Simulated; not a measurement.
# Ag(100) / 5.0 Å / 3 layers Fe(100) / 5.0 Å / Ag(100): current against voltage, part 2 of 2

How does Ag(100) / 5.0 Å / 3 layers Fe(100) / 5.0 Å / Ag(100) conduct as the bias rises, and where does the voltage fall?

unnamed code; plane-wave DFT, PBE, PAW files, collinear spin; density and current solved under bias between two reservoirs (Landauer), atoms on ideal sites; PAW set soft_1.

So far. Step 2 (With a voltage probe of 50 meV): The biased cycles converged, and the potential of a lead differs from one period to the next by at most 87 meV, more than the few hundredths of an eV wanted.

## (3) Coherent transport alone

The probe is taken away, which leaves coherent transport: elastic scattering and the film's resonances stay, the loss of phase and energy in the film goes, and states bound in the film are filled by rule, by the side they lie on.

The input, input.yaml:

```yaml
crystal:
  lattice:
    - [2.8893797293, 0.0, 0.0]
    - [0.0, 2.8893797293, 0.0]
    - [0.0, 0.0, 71.7694826304]
  atoms:
    - { symbol: Ag, position: [0.0, 0.0, 0.0975344916] }
    - { symbol: Ag, position: [0.5, 0.5, 0.126002023] }
    - { symbol: Ag, position: [0.0, 0.0, 0.1544695544] }
    - { symbol: Ag, position: [0.5, 0.5, 0.1829370858] }
    - { symbol: Ag, position: [0.0, 0.0, 0.2114046172] }
    - { symbol: Ag, position: [0.5, 0.5, 0.2398721486] }
    - { symbol: Ag, position: [0.0, 0.0, 0.26833968] }
    - { symbol: Ag, position: [0.5, 0.5, 0.2968072114] }
    - { symbol: Ag, position: [0.0, 0.0, 0.3252747428] }
    - { symbol: Ag, position: [0.5, 0.5, 0.3537422741] }
    - { symbol: Ag, position: [0.0, 0.0, 0.3822098055] }
    - { symbol: Ag, position: [0.5, 0.5, 0.4106773369] }
    - { symbol: Fe, position: [0.0, 0.0, 0.4803448309], spin: 3.0 }
    - { symbol: Fe, position: [0.5, 0.5, 0.5], spin: 3.0 }
    - { symbol: Fe, position: [0.0, 0.0, 0.5196551691], spin: 3.0 }
    - { symbol: Ag, position: [0.5, 0.5, 0.5893226631] }
    - { symbol: Ag, position: [0.0, 0.0, 0.6177901945] }
    - { symbol: Ag, position: [0.5, 0.5, 0.6462577259] }
    - { symbol: Ag, position: [0.0, 0.0, 0.6747252572] }
    - { symbol: Ag, position: [0.5, 0.5, 0.7031927886] }
    - { symbol: Ag, position: [0.0, 0.0, 0.73166032] }
    - { symbol: Ag, position: [0.5, 0.5, 0.7601278514] }
    - { symbol: Ag, position: [0.0, 0.0, 0.7885953828] }
    - { symbol: Ag, position: [0.5, 0.5, 0.8170629142] }
    - { symbol: Ag, position: [0.0, 0.0, 0.8455304456] }
    - { symbol: Ag, position: [0.5, 0.5, 0.873997977] }
    - { symbol: Ag, position: [0.0, 0.0, 0.9024655084] }
magnetization:
  spin_polarized: true
kpoints:
  mp_grid: { grid: [7, 7, 1] }
hamiltonian:
  xc: pbe
  pseudopotentials: { kind: paw, paw: { folder: soft_1 } }
scf:
  occupations: { method: fermi_dirac, width: 0.1 }
  max_iter: 80
output:
  current_voltage:
    leads: [[5, 7], [20, 22]]
    bias: [0.5]
    kmesh: [12, 12]
    de: 0.036
    electrode_ends: [11, 15]
  write_potential: true
  write_density: true
  volumetric_format: npy
```

On the command line:

```
dft run input.yaml --threads 4 --pin off --max-ram 15360MiB --backend cpu --events-out ev --progress --plain --runs-dir out
```

Numbers of over 12 decimals in the logs are rounded to 6 here.

What it wrote:

```text
[...]
Crystal: 27 atoms, lattice volume = 599.169 Å³
Basis set: ecut = 420 eV, 11651 PW (Γ)
Bands: 308, of which v1, the nominal top of the filled ones, is band 252 counted from 1 (251 counted from 0)
Symmetry: 16 space group operations
[...]
k-points: 10 of 49
[...]
Starting moments: Σ|m| = 9 μB on 3 of 27 sites
[...]
SCF iter   1: F=—  HF=-195616.957274 eV  |F-HF|=—  |Δ(HF+E_count)|=         —  Δρ=3.59e-2 (↑3.10e-2 ↓3.59e-2)  dr2=4.25e2  dr2_m=4.60e-1  M=7.450 μB ∫|m|=7.572 μB  β_m=0.30  ethr=3.10e-3  ⟨swp⟩=5.5  Hψ=22755  notcnv=0  defer=233
[...]
SCF iter  15: F=-195612.182105 eV  HF=-195612.182105 eV  |F-HF|=4.92e-8  |Δ(HF+E_count)|=   8.09e-9  Δρ=7.05e-7 (↑4.42e-7 ↓7.05e-7)  dr2=4.98e-8  dr2_m=1.75e-10  M=8.736 μB ∫|m|=9.034 μB  ethr=1.98e-11  ⟨swp⟩=11.9  Hψ=30284  notcnv=0
SCF 1 converged in 15 iterations: F = -195612.182105 eV  dr2 = 4.98e-8
[...]
bias +0 V, iteration  1: dr2 9.99e-2 eV, mean Fermi level 11.8120 eV
bias +0 V, iteration  2: dr2 4.67e-2 eV, mean Fermi level 11.8124 eV
bias +0 V, iteration  3: dr2 5.55e-3 eV, mean Fermi level 11.8142 eV
bias +0 V, iteration  4: dr2 1.61e-4 eV, mean Fermi level 11.8152 eV
bias +0 V, iteration  5: dr2 1.15e-4 eV, mean Fermi level 11.8152 eV
bias +0 V, iteration  6: dr2 2.76e-4 eV, mean Fermi level 11.8155 eV
bias +0 V, iteration  7: dr2 3.72e-5 eV, mean Fermi level 11.8153 eV
bias +0 V, iteration  8: dr2 7.33e-7 eV, mean Fermi level 11.8152 eV
bias +0 V, iteration  9: dr2 2.53e-6 eV, mean Fermi level 11.8152 eV
bias +0 V, iteration 10: dr2 6.30e-8 eV, mean Fermi level 11.8151 eV
bias +0.5 V, iteration  1: dr2 3.97e1 eV, mean Fermi level 11.8213 eV
bias +0.5 V, iteration  2: dr2 6.80e0 eV, mean Fermi level 11.8153 eV
bias +0.5 V, iteration  3: dr2 2.06e-1 eV, mean Fermi level 11.8210 eV
bias +0.5 V, iteration  4: dr2 3.18e-3 eV, mean Fermi level 11.8165 eV
bias +0.5 V, iteration  5: dr2 2.08e-2 eV, mean Fermi level 11.8133 eV
bias +0.5 V, iteration  6: dr2 3.34e-3 eV, mean Fermi level 11.8155 eV
bias +0.5 V, iteration  7: dr2 4.19e-4 eV, mean Fermi level 11.8154 eV
bias +0.5 V, iteration  8: dr2 3.01e-4 eV, mean Fermi level 11.8153 eV
bias +0.5 V, iteration  9: dr2 5.49e-5 eV, mean Fermi level 11.8158 eV
bias +0.5 V, iteration 10: dr2 1.36e-5 eV, mean Fermi level 11.8156 eV
bias +0.5 V, iteration 11: dr2 3.64e-6 eV, mean Fermi level 11.8157 eV
bias +0.5 V, iteration 12: dr2 5.77e-7 eV, mean Fermi level 11.8157 eV
bias +0.5 V, iteration 13: dr2 7.97e-8 eV, mean Fermi level 11.8157 eV
transmission: 241 of 2408 steps passed
transmission: 485 of 2408 steps passed
[...]
transmission: 2464 of 2464 steps passed
[...]
SCF converged after 15 iterations
Magnetization: 8.7364 μB (256.3682 up, 247.6318 down)
Absolute magnetization: 9.0349 μB (∫|ρ↑−ρ↓|, with the PAW one-centre terms)
[...]
Per-site moments (μB) at R_I (Å): [(-0.000101046, 1.191869), (-9.087412023984958e-5, 1.191869), (-8.469313629578669e-5, 1.191869), (-9.369548603193405e-5, 1.191869), (-9.06203371222086e-5, 1.191869), (-9.695917943622536e-5, 1.191869), (-0.000102661, 1.191869), (-0.000108502, 1.191869), (-5.247967150572141e-5, 1.191869), (-5.6440919440543776e-5, 1.191869), (-0.000128736, 1.191869), (-4.457494580515914e-5, 1.191869), ( [...]
Free energy (F): -195612.182105 eV
[...]
Internal energy: -195611.877787 eV  (E = F + TS)
E sigma→0 (E₀):  -195612.029946 eV
Entropy (-TS):   -0.304318 eV (-11.271 meV/atom)
Fermi energy:    11.803630 eV
[...]
--- Band table (eV; the first three rows and the last of 20) ---
  k-point 0 ↑: bands = [... 248 lower, 9.1245, 9.1701, 9.1701, 9.3289, 9.3289, 9.3537, 9.6136, 9.8771, ... 52 higher]
  k-point 1 ↑: bands = [... 248 lower, 9.1621, 9.1978, 9.2037, 9.5692, 9.7639, 9.8023, 9.9320, 9.9940, ... 52 higher]
  k-point 2 ↑: bands = [... 248 lower, 9.4120, 9.5548, 9.7013, 10.0672, 10.1158, 10.2463, 10.2539, 10.3445, ... 52 higher]
  k-point 9 ↓: bands = [... 248 lower, 13.7253, 13.8875, 13.9560, 13.9627, 14.0527, 14.0527, 14.4715, 14.4716, ... 52 higher]
--- Current–voltage curve ---
[...]
electrodes : end at 29.47 and 42.30 Å
  density    : 326 bands, filled at a thermal energy of 1.000e-1 eV; current at 300 K
[...]
At 0 V the conductance is 3.0637e-6 S, 3.6697e13 S/m².
  At 0.5 V, more electrons lie in bound states, which couple to no lead and are filled by their side, than have moved since 0 V: before a thin film that holds them the field can be low. See output.current_voltage.electrode_ends.
```

It took 14 min on 4 threads of Intel Xeon Platinum 8488C (Sapphire Rapids), shared host; peak memory 6.5 GiB; 50 min of CPU time.

Numbers from this step:

- conductance at 0 V per cell: 0.03954 G₀
- voltage drop at 0.5 V: 0.4785 V
- I/V at the lowest positive bias, per cell: 0.04264 G₀

Cell area 8.349 Å². Table of current through one cell by bias:

| bias (V) | I (μA) | current ampere up (μA) | current_ampere down (μA) |
| --- | --- | --- | --- |
| 0.000 | 0 | 0 | 0 |
| 0.500 | 1.65 | 0.566 | 1.09 |

Curves for up to five of the biases; the window between the two Fermi levels is ±V/2. Table of transmission per spin, zone mean, spin up by energy, zero at the mean Fermi level; read off at these points:

| energy (eV) | 0 V | 0.5 V |
| --- | --- | --- |
| -0.540 | - | 0.0525 |
| -0.504 | - | 0.00379 |
| -0.468 | - | 0.00350 |
| -0.432 | - | 0.00369 |
| -0.396 | - | 0.00445 |
| -0.360 | - | 0.00529 |
| -0.324 | - | 0.00797 |
| -0.288 | 0.0672 | 0.0264 |
| -0.252 | 0.0391 | 0.0656 |
| -0.216 | 0.0272 | 0.0447 |
| -0.180 | 0.0113 | 0.0133 |
| -0.144 | 0.0104 | 0.0110 |
| -0.108 | 0.0111 | 0.0113 |
| -0.072 | 0.0321 | 0.0127 |
| -0.036 | 0.0147 | 0.0147 |
| 0.000 | 0.0174 | 0.0171 |
| 0.036 | 0.0208 | 0.0204 |
| 0.072 | 0.0251 | 0.0245 |
| 0.108 | 0.0304 | 0.0295 |
| 0.144 | 0.0367 | 0.0354 |
| 0.180 | 0.0446 | 0.0423 |
| 0.216 | 0.0582 | 0.0515 |
| 0.252 | 0.0944 | 0.0746 |
| 0.288 | 0.111 | 0.109 |
| 0.324 | - | 0.0902 |
| 0.360 | - | 0.124 |
| 0.396 | - | 0.0796 |
| 0.432 | - | 0.0783 |
| 0.468 | - | 0.0794 |
| 0.504 | - | 0.0810 |
| 0.540 | - | 0.0835 |

Curves for up to five of the biases; the window between the two Fermi levels is ±V/2. The transmission per spin, zone mean, spin down by energy, zero at the mean Fermi level; read off at these points:

| energy (eV) | 0 V | 0.5 V |
| --- | --- | --- |
| -0.540 | - | 0.00388 |
| -0.504 | - | 0.0641 |
| -0.432 | - | 0.0251 |
| -0.396 | - | 0.0226 |
| -0.324 | - | 0.0225 |
| -0.288 | 0.0204 | 0.0177 |
| -0.216 | 0.0385 | 0.0303 |
| -0.180 | 0.0261 | 0.0544 |
| -0.144 | 0.0337 | 0.0325 |
| -0.072 | 0.0146 | 0.0219 |
| -0.036 | 0.0552 | 0.0377 |
| 0.000 | 0.0602 | 0.0813 |
| 0.036 | 0.0678 | 0.0845 |
| 0.072 | 0.0892 | 0.144 |
| 0.144 | 0.0806 | 0.120 |
| 0.180 | 0.0471 | 0.0693 |
| 0.216 | 0.0390 | 0.0537 |
| 0.288 | 0.0868 | 0.0915 |
| 0.324 | - | 0.111 |
| 0.396 | - | 0.124 |
| 0.432 | - | 0.121 |
| 0.504 | - | 0.127 |
| 0.540 | - | 0.103 |

Table of open channels of the leads at 0 V, zone mean by energy, zero at the Fermi level:

| energy (eV) | channels left up | channels_left down | channels right up | channels_right down |
| --- | --- | --- | --- | --- |
| -0.288 | 0.868 | 0.868 | 0.868 | 0.868 |
| -0.252 | 0.924 | 0.924 | 0.924 | 0.924 |
| -0.216 | 0.924 | 0.924 | 0.924 | 0.924 |
| -0.180 | 0.924 | 0.924 | 0.924 | 0.924 |
| -0.144 | 0.924 | 0.924 | 0.924 | 0.924 |
| -0.108 | 0.924 | 0.924 | 0.924 | 0.924 |
| -0.072 | 0.924 | 0.924 | 0.924 | 0.924 |
| -0.036 | 0.868 | 0.868 | 0.868 | 0.868 |
| 0.000 | 0.896 | 0.896 | 0.896 | 0.896 |
| 0.036 | 0.896 | 0.896 | 0.896 | 0.896 |
| 0.072 | 0.896 | 0.896 | 0.896 | 0.896 |
| 0.108 | 0.896 | 0.896 | 0.896 | 0.896 |
| 0.144 | 0.951 | 0.951 | 0.951 | 0.951 |
| 0.180 | 0.951 | 0.951 | 0.951 | 0.951 |
| 0.216 | 0.951 | 0.951 | 0.951 | 0.951 |
| 0.252 | 0.951 | 0.951 | 0.951 | 0.951 |
| 0.288 | 0.951 | 0.951 | 0.951 | 0.951 |

Table of Hartree potential energy less that at 0 V, planar mean, 0.5 V by z:

| z (Å) | Hartree potential energy less that at 0 V, planar mean, 0.5 V (eV) |
| --- | --- |
| 0 | 0.00389 |
| 2 | 0.0960 |
| 4 | 0.187 |
| 6 | 0.250 |
| 8 | 0.249 |
| 10 | 0.249 |
| 12 | 0.248 |
| 14 | 0.246 |
| 16 | 0.244 |
| 18 | 0.240 |
| 20 | 0.241 |
| 22 | 0.240 |
| 24 | 0.239 |
| 26 | 0.241 |
| 28 | 0.241 |
| 30 | 0.242 |
| 32 | 0.140 |
| 34 | -0.00496 |
| 36 | -0.0335 |
| 38 | -0.00572 |
| 40 | -0.159 |
| 42 | -0.242 |
| 44 | -0.240 |
| 46 | -0.240 |
| 48 | -0.238 |
| 50 | -0.238 |
| 52 | -0.239 |
| 54 | -0.239 |
| 56 | -0.243 |
| 58 | -0.245 |
| 60 | -0.247 |
| 62 | -0.247 |
| 64 | -0.248 |
| 66 | -0.245 |
| 68 | -0.170 |
| 70 | -0.0778 |

The conductance at 0 V is 3.7e13 S/m², 0.12 % under the 3.7e13 S/m² of the last finished run.

## (4) What came out

```json
{
 "conductance at 0 V, with the probe": "3.7e13 S/m²",
 "current density at 0.5 V, with the probe": "1.97e13 A/m²",
 "voltage drop at 0.5 V, with the probe": "0.478 V"
}
```

**Reading.** With the voltage probe the junction passes 2.0e13 A/m² at 0.5 V and has a conductance of 3.7e13 S/m² at 0 V. With 0.040 G0 per surface cell the junction is in the tunnelling regime. 95.6 % of the bias falls between the cuts in the two leads at 0.5 V, the rest at the reservoirs. The leads' potential fails to repeat by up to 87 meV, more than the few hundredths of an eV wanted. On every other k-point the current with the probe differs by up to 14 % (at 0.5 V), so the mesh isn't converged. On every other k-point the current without the probe differs by up to 23 % (at 0.5 V), so the mesh isn't converged. With the voltage probe the current at 0.5 V is 0.998 times that of coherent transport alone, a difference no larger than the currents' own change on the half mesh. One magnetic start was tried, and the two spins conduct in parallel without mixing. Fe(100) is stretched by 0.80 % in plane to fit Ag(100), at its own atomic volume.

[Logs are printed without paths, hosts, clocks, repeated set-up lines and the standing remarks that a program may print on its own settings, such as how far it seeks lower states.]

[Hosts, paths, dates, database ids (printed as entryN), source tags and the programs' standing remarks are cut or masked in the printed files.]
